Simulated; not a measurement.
# Simulated STM of H-SiSi-Cl chair, 2 layers, AB

Wanted: filled- and empty-state images of H-SiSi-Cl chair, 2 layers, AB.

Method: plane-wave DFT, PBE-D3(BJ), built-in PAW, in the first sound run; inputs show where later runs differ.

## Step 1: The starting structure

The cell holds 8 atoms: 2 Cl, 4 Si and 2 H. Cell: a = 3.663 Å, b = 3.663 Å, c = 53.580 Å, α = 90.0°, β = 90.0°, γ = 120.0°. Vacuum lies along c.

## Step 2: Relaxation

The starting cell is a guess, so the in-plane lattice and the atoms are relaxed first, with the slab cut off from its images along the normal.

File input.yaml:

```yaml
crystal:
  lattice:
    - [3.663, 0.0, 0.0]
    - [-1.8315, 3.1722510541, 0.0]
    - [0.0, 0.0, 53.5799999988]
  atoms:
    - { symbol: Cl, position: [0.6666666667, 0.3333333333, 0.3947368421] }
    - { symbol: Si, position: [0.6666666667, 0.3333333333, 0.4344904815] }
    - { symbol: Si, position: [0.3333333333, 0.6666666667, 0.4483016051] }
    - { symbol: H, position: [0.3333333333, 0.6666666667, 0.4748040313] }
    - { symbol: Cl, position: [0.0, 0.0, 0.5251959687] }
    - { symbol: Si, position: [0.0, 0.0, 0.5649496081] }
    - { symbol: Si, position: [0.6666666667, 0.3333333333, 0.5787607316] }
    - { symbol: H, position: [0.6666666667, 0.3333333333, 0.6052631579] }
  periodic: [true, true, false]
kpoints:
  mp_grid: { grid: [9, 9, 1] }
hamiltonian:
  xc: pbe
  dispersion: d3bj
scf:
  occupations: { method: fermi_dirac, width: 0.05 }
  convergence: { dr2_threshold: 1.0e-09 }
relax:
  f_tol: 0.015
  max_steps: 90
  cell: {}
output:
  write_potential: true
  write_density: true
  volumetric_format: npy
```

Run with:

```console
$ dft run input.yaml --threads 4 --pin off --max-ram 6144MiB --backend cpu --events-out ev --progress --plain --runs-dir out
```

Numbers of over 12 decimals in the logs are rounded to 6 here.

Log:

```text
Warning: relax.cell: scf.convergence.dr2_threshold = 1e-9 eV is looser than the 1.76663463165e-10 eV advised for a relaxation that steers and ends on the stress (1e-10 eV for each atom of the cell: 8, times the square of relax.cell.stress_2d_tol = 0.05 N/m over 21.3 Å (the atoms' height at the walk's start and 5 Å past either face), 2.350e-2 GPa, over a crystal's default 0.05). What an SCF threshold leaves in a stress goes as its square root, and in the free energy as the threshold itself, and one threshold admits the most on a small cell: [figures from the program's tests cut] Set scf.convergence.dr2_threshold to 1.76663463165e-10 eV or tighter. [rest of the remark cut]
Engine: dft, aarch64-unknown-linux-gnu
Pseudopotentials: kind: paw
Pseudopotential: Cl, paw, valence charge 7, recommended cutoff 420 eV (normal), Cl.paw
Pseudopotential: Si, paw, valence charge 4, recommended cutoff 420 eV (normal), Si.paw
Pseudopotential: H, paw, valence charge 1, recommended cutoff 420 eV (normal), H.paw
Functional definition: PBE
  parameter kappa = 0.804
  parameter beta = 0.066725
  exchange = pbe_x(kappa = kappa, mu = beta*pi^2/3)
  correlation = pbe_c(beta = beta)
Crystal: 8 atoms, lattice volume = 622.597 Å³
Basis set: ecut = 420 eV, 12059 PW (Γ), exchange–correlation on 50×50×720 points (8 copies of the dense FFT grid, shifted against one another)
Bands: 24, of which v1, the nominal top of the filled ones, is band 16 counted from 1 (15 counted from 0)
Symmetry: 6 space group operations
Space group: P3m1 (ITA 156), of the structure as read, at distance tolerance 8.5e-5 Å
k-points: 12 of 81 (time reversal used)
Non-local potential: Cl, projectors of the file, l = 0: 2, l = 1: 2, l = 2: 2
Non-local potential: Si, projectors of the file, l = 0: 2, l = 1: 2, l = 2: 2
Non-local potential: H, projectors of the file, l = 0: 2, l = 1: 1
PAW form: soft (Blöchl's): semilocal exchange-correlation on the pseudo side does not see the compensation charge
PAW one-centre angular grid: Cl, 110 points (default); XC on 64 Gauss nodes
PAW one-centre angular grid: Si, 110 points (default); XC on 64 Gauss nodes
PAW one-centre angular grid: H, 110 points (default); XC on 64 Gauss nodes
Initial density: superposition of atomic densities (neutral atoms: chi_scale 0, normalization atom), corrected by the library's trained network
Initial wavefunctions: pseudopotential atomic-orbital guess
Functional: x = pbe(κ = 0.804, μ = 0.219515), c = pbe(β = 0.066725)
SCF iter   1: F=—  HF=-4737.013886 eV  |F-HF|=—  |Δ(HF+E_count)|=         —  Δρ=1.60e-3  dr2=5.48e-2  ethr=1.77e-3  ⟨swp⟩=14.2  Hψ=2676  notcnv=0  defer=6
preconditioner: auto → Resta (q_TF=auto, 1.664 Å⁻¹)  ε∞=1.8  [insulator: Δε(μ)=0.703 eV  Ē_g=9.040 eV  σ=0.050 eV  W_gap=1.00  n_scr=28 (ndim 8)  ℏωp=8.2 eV  f_vac=0.732  D(μ)=0.00/eV (n_scr^D=0)  ε∞_Penn≈1.8  vacuum switching on, ρ_ref=5.9e-3 e/Å³]
SCF iter   2: F=—  HF=-4737.004750 eV  |F-HF|=—  |Δ(HF+E_count)|=   9.14e-3  Δρ=7.80e-4  dr2=2.29e-2  ethr=1.71e-4  ⟨swp⟩=4.9  Hψ=724  notcnv=0  defer=28
SCF iter   3: F=—  HF=-4737.001503 eV  |F-HF|=—  |Δ(HF+E_count)|=   3.25e-3  Δρ=5.06e-4  dr2=4.25e-3  ethr=7.15e-5  ⟨swp⟩=3.5  Hψ=491  notcnv=0  defer=28
SCF iter   4: F=—  HF=-4737.001019 eV  |F-HF|=—  |Δ(HF+E_count)|=   4.84e-4  Δρ=1.98e-4  dr2=5.47e-4  ethr=1.33e-5  ⟨swp⟩=2.7  Hψ=558  notcnv=0  defer=25
SCF iter   5: F=—  HF=-4737.001027 eV  |F-HF|=—  |Δ(HF+E_count)|=   8.11e-6  Δρ=6.11e-5  dr2=7.51e-5  ethr=1.71e-6  ⟨swp⟩=3.1  Hψ=574  notcnv=0  defer=25
SCF iter   6: F=—  HF=-4737.000996 eV  |F-HF|=—  |Δ(HF+E_count)|=   3.13e-5  Δρ=2.60e-5  dr2=4.77e-5  ethr=2.35e-7  ⟨swp⟩=2.5  Hψ=446  notcnv=0  defer=25
SCF iter   7: F=—  HF=-4737.000992 eV  |F-HF|=—  |Δ(HF+E_count)|=   4.32e-6  Δρ=1.00e-5  dr2=5.16e-6  ethr=1.49e-7  ⟨swp⟩=1.8  Hψ=336  notcnv=0  defer=25
SCF iter   8: F=—  HF=-4737.001000 eV  |F-HF|=—  |Δ(HF+E_count)|=   8.66e-6  Δρ=4.58e-6  dr2=9.07e-7  ethr=1.61e-8  ⟨swp⟩=2.7  Hψ=474  notcnv=0  defer=25
SCF iter   9: F=—  HF=-4737.001017 eV  |F-HF|=—  |Δ(HF+E_count)|=   1.63e-5  Δρ=2.10e-6  dr2=1.56e-7  ethr=2.83e-9  ⟨swp⟩=2.3  Hψ=397  notcnv=0  defer=27
SCF iter  10: F=—  HF=-4737.001017 eV  |F-HF|=—  |Δ(HF+E_count)|=   1.18e-8  Δρ=4.92e-7  dr2=1.51e-9  ethr=4.86e-10  ⟨swp⟩=2.7  Hψ=466  notcnv=0  defer=27
SCF iter  11: F=-4737.001017 eV  HF=-4737.001017 eV  |F-HF|=3.64e-11  |Δ(HF+E_count)|=   3.36e-9  Δρ=1.46e-7  dr2=2.71e-10  ethr=3.13e-12  ⟨swp⟩=11.7  Hψ=2207  notcnv=0
SCF 1 converged in 11 iterations: F = -4737.001017 eV  dr2 = 2.71e-10
  greatest PAW one-centre occupation: 0.910 electrons in one spin orbital (limit 2), on the Cl atom at site 4 (counted from 0), in its partial waves of l = 0
relax step   1: F+E_penalty+E_count = -4737.00101657 eV  Δ(F+E_penalty+E_count) = +0.000e0 eV  max|allowed force component| = 1.818e0 eV/Å  Δτ_max = 0.0000 Å  P = +12.563 N/m  Ω = 622.597 Å³  fix = [c, alpha, beta]  reactions: c +0.000 N/m  (11 SCF iters, accepted)
Crystal: 8 atoms, lattice volume = 669.039 Å³
Basis set: ecut = 420 eV, 13127 PW (Γ), exchange–correlation on 50×50×720 points (8 copies of the dense FFT grid, shifted against one another)
Initial density: handed on by an earlier stage of this run
Initial wavefunctions: those handed on with the density
iter 1 solved again at ethr=1.72e-3 eV; its pass at ethr=3.10e-3 eV (dr2=5.51e-1 eV) is discarded
SCF iter   1: F=—  HF=-4737.682301 eV  |F-HF|=—  |Δ(HF+E_count)|=         —  Δρ=1.01e-2  dr2=5.68e-1  ethr=1.72e-3  ⟨swp⟩=1.5  Hψ=2430  notcnv=0
preconditioner: auto → LDOS  [insulator: Δε(μ)=0.356 eV  Ē_g=8.990 eV  σ=0.050 eV  W_gap=0.94  n_scr=28 (ndim 8)  ℏωp=7.9 eV  f_vac=0.746  D(μ)=0.10/eV (n_scr^D=2)  ε∞_Penn≈1.8  β→1.0]
SCF iter   2: F=—  HF=-4737.909486 eV  |F-HF|=—  |Δ(HF+E_count)|=   2.27e-1  Δρ=6.12e-3  dr2=1.81e0  ethr=1.72e-3  ⟨swp⟩=5.4  Hψ=916  notcnv=0  defer=1  recentre
SCF iter   3: F=—  HF=-4737.659961 eV  |F-HF|=—  |Δ(HF+E_count)|=   2.50e-1  Δρ=4.94e-3  dr2=4.23e-1  ethr=1.72e-3  ⟨swp⟩=5.2  Hψ=758  notcnv=0  defer=30
SCF iter   4: F=—  HF=-4737.592558 eV  |F-HF|=—  |Δ(HF+E_count)|=   6.74e-2  Δρ=5.36e-4  dr2=4.44e-3  ethr=1.32e-3  ⟨swp⟩=4.0  Hψ=563  notcnv=0  defer=31
SCF iter   5: F=—  HF=-4737.591466 eV  |F-HF|=—  |Δ(HF+E_count)|=   1.09e-3  Δρ=2.30e-4  dr2=1.25e-3  ethr=1.39e-5  ⟨swp⟩=3.3  Hψ=631  notcnv=0  defer=32
SCF iter   6: F=—  HF=-4737.591349 eV  |F-HF|=—  |Δ(HF+E_count)|=   1.17e-4  Δρ=1.05e-4  dr2=2.18e-4  ethr=3.90e-6  ⟨swp⟩=2.2  Hψ=342  notcnv=0  defer=32
[...]
relax step   5: F+E_penalty+E_count = -4737.68189615 eV  Δ(F+E_penalty+E_count) = -1.000e-3 eV  max|allowed force component| = 8.779e-3 eV/Å  Δτ_max = 0.0118 Å  P = +0.013 N/m  Ω = 696.658 Å³  energy of the carried Pulay correction = -4.504e-3 eV  fix = [c, alpha, beta]  reactions: c +0.000 N/m  (8 SCF iters, accepted)
[...]
relax step   6: F+E_penalty+E_count = -4737.68969257 eV  Δ(F+E_penalty+E_count) = -7.796e-3 eV  max|allowed force component| = 8.572e-3 eV/Å  Δτ_max = 0.0000 Å  P = +0.100 N/m  Ω = 696.658 Å³  fix = [c, alpha, beta]  reactions: c +0.000 N/m  stress off target by 9.97e-2 N/m on what of the cell is left free  SCF on the basis re-selected at this cell (its energy is not comparable with the rows above)  (9 SCF iters)
[...]
relax step   7: F+E_penalty+E_count = -4737.68970704 eV  Δ(F+E_penalty+E_count) = -1.447e-5 eV  max|allowed force component| = 3.640e-3 eV/Å  Δτ_max = 0.0038 Å  P = +0.011 N/m  Ω = 697.508 Å³  energy of the carried Pulay correction = -4.597e-5 eV  fix = [c, alpha, beta]  reactions: c +0.000 N/m  (8 SCF iters, accepted)
iter 1 solved again at ethr=1.02e-6 eV; its pass at ethr=3.10e-3 eV (dr2=3.28e-4 eV) is discarded
SCF iter   1: F=—  HF=-4737.689512 eV  |F-HF|=—  |Δ(HF+E_count)|=         —  Δρ=5.82e-6  dr2=3.23e-8  ethr=1.02e-6  ⟨swp⟩=4.8  Hψ=3662  notcnv=0
eigensolver tolerance schedule: the retry pair's looser diagonalisation over-reported the residual by 10148.82 of it (diagonalisation noise at an unbounded share of the residual, at the tolerance the schedule requests for it); recorded, not acted on — ethr = c·dr2/N_el stays at c = 1.0e-1
preconditioner: auto → Resta (q_TF=auto, 1.632 Å⁻¹)  ε∞=1.8  [insulator: Δε(μ)=0.675 eV  Ē_g=8.295 eV  σ=0.050 eV  W_gap=1.00  n_scr=26 (ndim 8)  ℏωp=7.4 eV  f_vac=0.744  D(μ)=0.00/eV (n_scr^D=0)  ε∞_Penn≈1.8  vacuum switching on, ρ_ref=5.0e-3 e/Å³]
SCF iter   2: F=—  HF=-4737.689713 eV  |F-HF|=—  |Δ(HF+E_count)|=   2.01e-4  Δρ=3.04e-6  dr2=2.34e-8  ethr=1.01e-10  ⟨swp⟩=5.3  Hψ=1048  notcnv=0
SCF iter   3: F=—  HF=-4737.689723 eV  |F-HF|=—  |Δ(HF+E_count)|=   1.05e-5  Δρ=2.36e-6  dr2=5.02e-9  ethr=7.30e-11  ⟨swp⟩=2.1  Hψ=353  notcnv=0
SCF iter   4: F=—  HF=-4737.689747 eV  |F-HF|=—  |Δ(HF+E_count)|=   2.43e-5  Δρ=1.05e-6  dr2=1.72e-9  ethr=1.57e-11  ⟨swp⟩=2.7  Hψ=506  notcnv=0
iter 5 met the thresholds in force, and the SCF goes on: an eigenvalue changes by 25.59 meV, over its tolerance of 1.06 meV (output.eigenvalues, Limitations)
SCF iter   5: F=-4737.689759 eV  HF=-4737.689758 eV  |F-HF|=1.22e-6  |Δ(HF+E_count)|=   1.03e-5  Δρ=1.95e-7  dr2=1.20e-10  ethr=3.13e-12  ⟨swp⟩=19.6  Hψ=2827  notcnv=0
iter 6 met the thresholds in force, and the SCF goes on: an eigenvalue changes by 1.95 meV, over its tolerance of 1.01 meV (output.eigenvalues, Limitations)
SCF iter   6: F=-4737.689759 eV  HF=-4737.689759 eV  |F-HF|=4.51e-8  |Δ(HF+E_count)|=   1.17e-6  Δρ=2.54e-8  dr2=4.44e-12  ethr=1.00e-12  ⟨swp⟩=10.9  Hψ=1875  notcnv=0
Mixer restart at iter 6: flushing history
SCF iter   7: F=-4737.689759 eV  HF=-4737.689759 eV  |F-HF|=3.00e-11  |Δ(HF+E_count)|=   4.51e-8  Δρ=2.15e-8  dr2=1.51e-11  ethr=1.00e-12  ⟨swp⟩=8.8  Hψ=1654  notcnv=0
SCF 8 converged in 7 iterations: F = -4737.689759 eV  dr2 = 1.51e-11
relax step   8: F+E_penalty+E_count = -4737.68975895 eV  Δ(F+E_penalty+E_count) = -5.191e-5 eV  max|allowed force component| = 3.637e-3 eV/Å  Δτ_max = 0.0000 Å  P = +0.011 N/m  Ω = 697.508 Å³  fix = [c, alpha, beta]  reactions: c +0.000 N/m  stress off target by 1.09e-2 N/m on what of the cell is left free  SCF on the basis re-selected at this cell (its energy is not comparable with the rows above)  (7 SCF iters)
basis re-selected at this cell: Δ(F+E_penalty+E_count) = -5.191e-5 eV, ΔP = +0.000 N/m vs the last step (what re-selecting the basis moved, of the pressure what is left beyond the Pulay correction that the steps carried, after the strain that the cell walked since its last selection, with what the two solves' SCF thresholds leave and, on support functions, any second-order correction that the steps lacked; it is no m [...]
WARN: The output density's exchange-correlation potential varies sharply where the density is thin. Do not read a vacuum level from v_tot or v_xc, or from such a field of the output density. On a cell that repeats whose density bears no net charge and no dipole along the vacuum's axis use v_es (v_loc + v_h of the components); under efield.dipole_correction with no amplitude use v_es + v_field, which holds any externa [...]
SCF converged after 7 iterations
an eigenvalue changed by more than its tolerance at an iteration that met the thresholds in force, so the SCF went on 2 times, its first undamped step at iteration 6: the last check found none over its tolerance
Free energy (F): -4737.689759 eV
Harris-Foulkes:  -4737.689759 eV  (|F-HF|=3.00e-11)
Internal energy: -4737.689687 eV  (E = F + TS)
E sigma→0 (E₀):  -4737.689723 eV
Entropy (-TS):   -0.000072 eV (-0.009 meV/atom)
Fermi energy:    -4.530934 eV
--- Per-component energies (eV) ---
  E_band       = -353.115900
  E_kinetic    = 510.489105
  E_local      = -66963.683663  (includes V_loc(G=0)·N_el)
  E_nonlocal   = 163.567523
  E_hartree    = 33196.880977
  E_xc         = -451.740706
  E_vxc        = -452.371804  (∫ρ·V_xc dr)
  E_paw        = -3370.729451  (= ΣΔE_a)
  E_vpaw       = -4.876314  (= ΣTr[D̂ρ^β])
  E_aug_tail   = -0.002243  (compensation charges beyond the density's cutoff)
  E_ewald      = 32178.728051
  E_disp       = -1.199280  (pairwise vdW)
  E_smearing   = -0.000072  (= −TS)
  E_closure    = -0.000000  (closes the sum)
  Σ components = -4737.689759   (vs F -4737.689759, Δ=0.00e0)
--- Forces (eV/Å), atoms counted from 1 ---
  atom   1  Cl     0.00000000    -0.00000000    -0.00236439
  atom   2  Si     0.00000000     0.00000000     0.00260712
  atom   3  Si     0.00000000    -0.00000000     0.00157207
  atom   4  H      0.00000000    -0.00000000    -0.00183030
  atom   5  Cl    -0.00000000    -0.00000000    -0.00308832
  atom   6  Si     0.00000000     0.00000000     0.00363802
  atom   7  Si     0.00000000    -0.00000000     0.00137645
  atom   8  H      0.00000000    -0.00000000    -0.00190305
  max |Σ_I F_I| component: 7.60e-6 eV/Å
--- 2D stress c σ (N/m, compression-positive) ---
        0.010941       0.000000       0.000000
        0.000000       0.010941      -0.000000
        0.000000      -0.000000       0.000000
  P = ½ c Tr σ = 0.0109 N/m
--- Band table (eV; the first three rows and the last of 12) ---
  k-point 0: bands = [... 12 lower, -6.0541, -6.0541, -4.8490, -4.8490, -4.1743, -2.9833, -2.3372, -2.3372, ... 4 higher]
  k-point 1: bands = [... 12 lower, -6.8744, -6.2667, -5.6676, -5.0608, -3.6621, -2.5109, -2.4568, -1.8620, ... 4 higher]
  k-point 2: bands = [... 12 lower, -7.4222, -6.6639, -6.6404, -5.4555, -3.6659, -2.5344, -2.4085, -1.3164, ... 4 higher]
  k-point 11: bands = [... 12 lower, -8.3112, -8.2718, -7.1791, -7.0246, -2.5558, -1.6932, -1.3823, -0.8456, ... 4 higher]
  the weakly bound empty levels are not read free of the cell's end (no_gap_told)
--- Relaxed structure (6 steps of the walk, 6 accepted, 2 SCFs on fresh bases) ---
  F+E_penalty+E_count = -4737.68975895 eV   max|allowed force component| = 3.637e-3 eV/Å   (the final SCF, on the basis selected at the relaxed cell)
  cell:  # Å, volume = 697.5084 Å³
    - [3.877109, 0, 0]
    - [-1.938555, 3.357675, 0]
    - [0, 0, 53.5799999988]
  atoms:
    - { symbol: Cl, position: [0.666667, 0.333333, 0.400273] }
    - { symbol: Si, position: [0.666667, 0.333333, 0.438926] }
    - { symbol: Si, position: [0.333333, 0.666667, 0.452543] }
    - { symbol: H, position: [0.333333, 0.666667, 0.480567] }
    - { symbol: Cl, position: [1.2508356782453586e-17, -9.251858538489117e-17, 0.520726] }
    - { symbol: Si, position: [1.1309565393803275e-17, -9.251858538489117e-17, 0.559373] }
    - { symbol: Si, position: [0.666667, 0.333333, 0.573010] }
    - { symbol: H, position: [0.666667, 0.333333, 0.601085] }
```

Elapsed: 59 s, on 4 threads of Arm Neoverse V1, shared host; peak memory 0.98 GiB.

Relaxation path:

| step | energy less that of the first step (eV) | largest force component (eV/Å) | volume (Å³) |
| --- | --- | --- | --- |
| 1 | 0.0000 | 1.8177 | 622.60 |
| 2 | -0.5905 | 0.5736 | 669.04 |
| 3 | -0.6753 | 0.1597 | 689.13 |
| 4 | -0.6799 | 0.0980 | 697.90 |
| 5 | -0.6809 | 0.0088 | 696.66 |
| 6* | -0.6887 | 0.0086 | 696.66 |
| 7 | -0.6887 | 0.0036 | 697.51 |
| 8* | -0.6887 | 0.0036 | 697.51 |

Relaxation steps marked * repeat the geometry before them on a plane-wave basis chosen anew for their cell, so energy and pressure can jump there.

Forces are held to the 6 operations that the run works with; a distortion that breaks them can't arise in this run.

| cell as run | before | after | change |
| --- | --- | --- | --- |
| a (Å) | 3.663 | 3.877 | +5.8 % |
| b (Å) | 3.663 | 3.877 | +5.8 % |

The atoms that moved most (Å, along periodic axes as changes of fractional coordinates times the final cell, across vacuum about the mean position):

| atom | dx | dy | dz | length |
| --- | --- | --- | --- | --- |
| H4 | 0.000 | 0.000 | 0.309 | 0.309 |
| Si7 | 0.000 | 0.000 | -0.308 | 0.308 |
| Si6 | 0.000 | 0.000 | -0.299 | 0.299 |
| Cl1 | 0.000 | 0.000 | 0.297 | 0.297 |
| Cl5 | 0.000 | 0.000 | -0.239 | 0.239 |
| Si2 | 0.000 | 0.000 | 0.238 | 0.238 |
| Si3 | 0.000 | 0.000 | 0.227 | 0.227 |
| H8 | 0.000 | 0.000 | -0.224 | 0.224 |

The lattice constant a goes from 3.663 to 3.877 Å.

(Part 1 of 3 ends here.)

[Logs are printed without paths, hosts, clocks, repeated set-up lines and the standing remarks that a program may print on its own settings, such as how far it seeks lower states.]

[Hosts, paths, dates, database ids (printed as entryN), source tags and the programs' standing remarks are cut or masked in the printed files.]
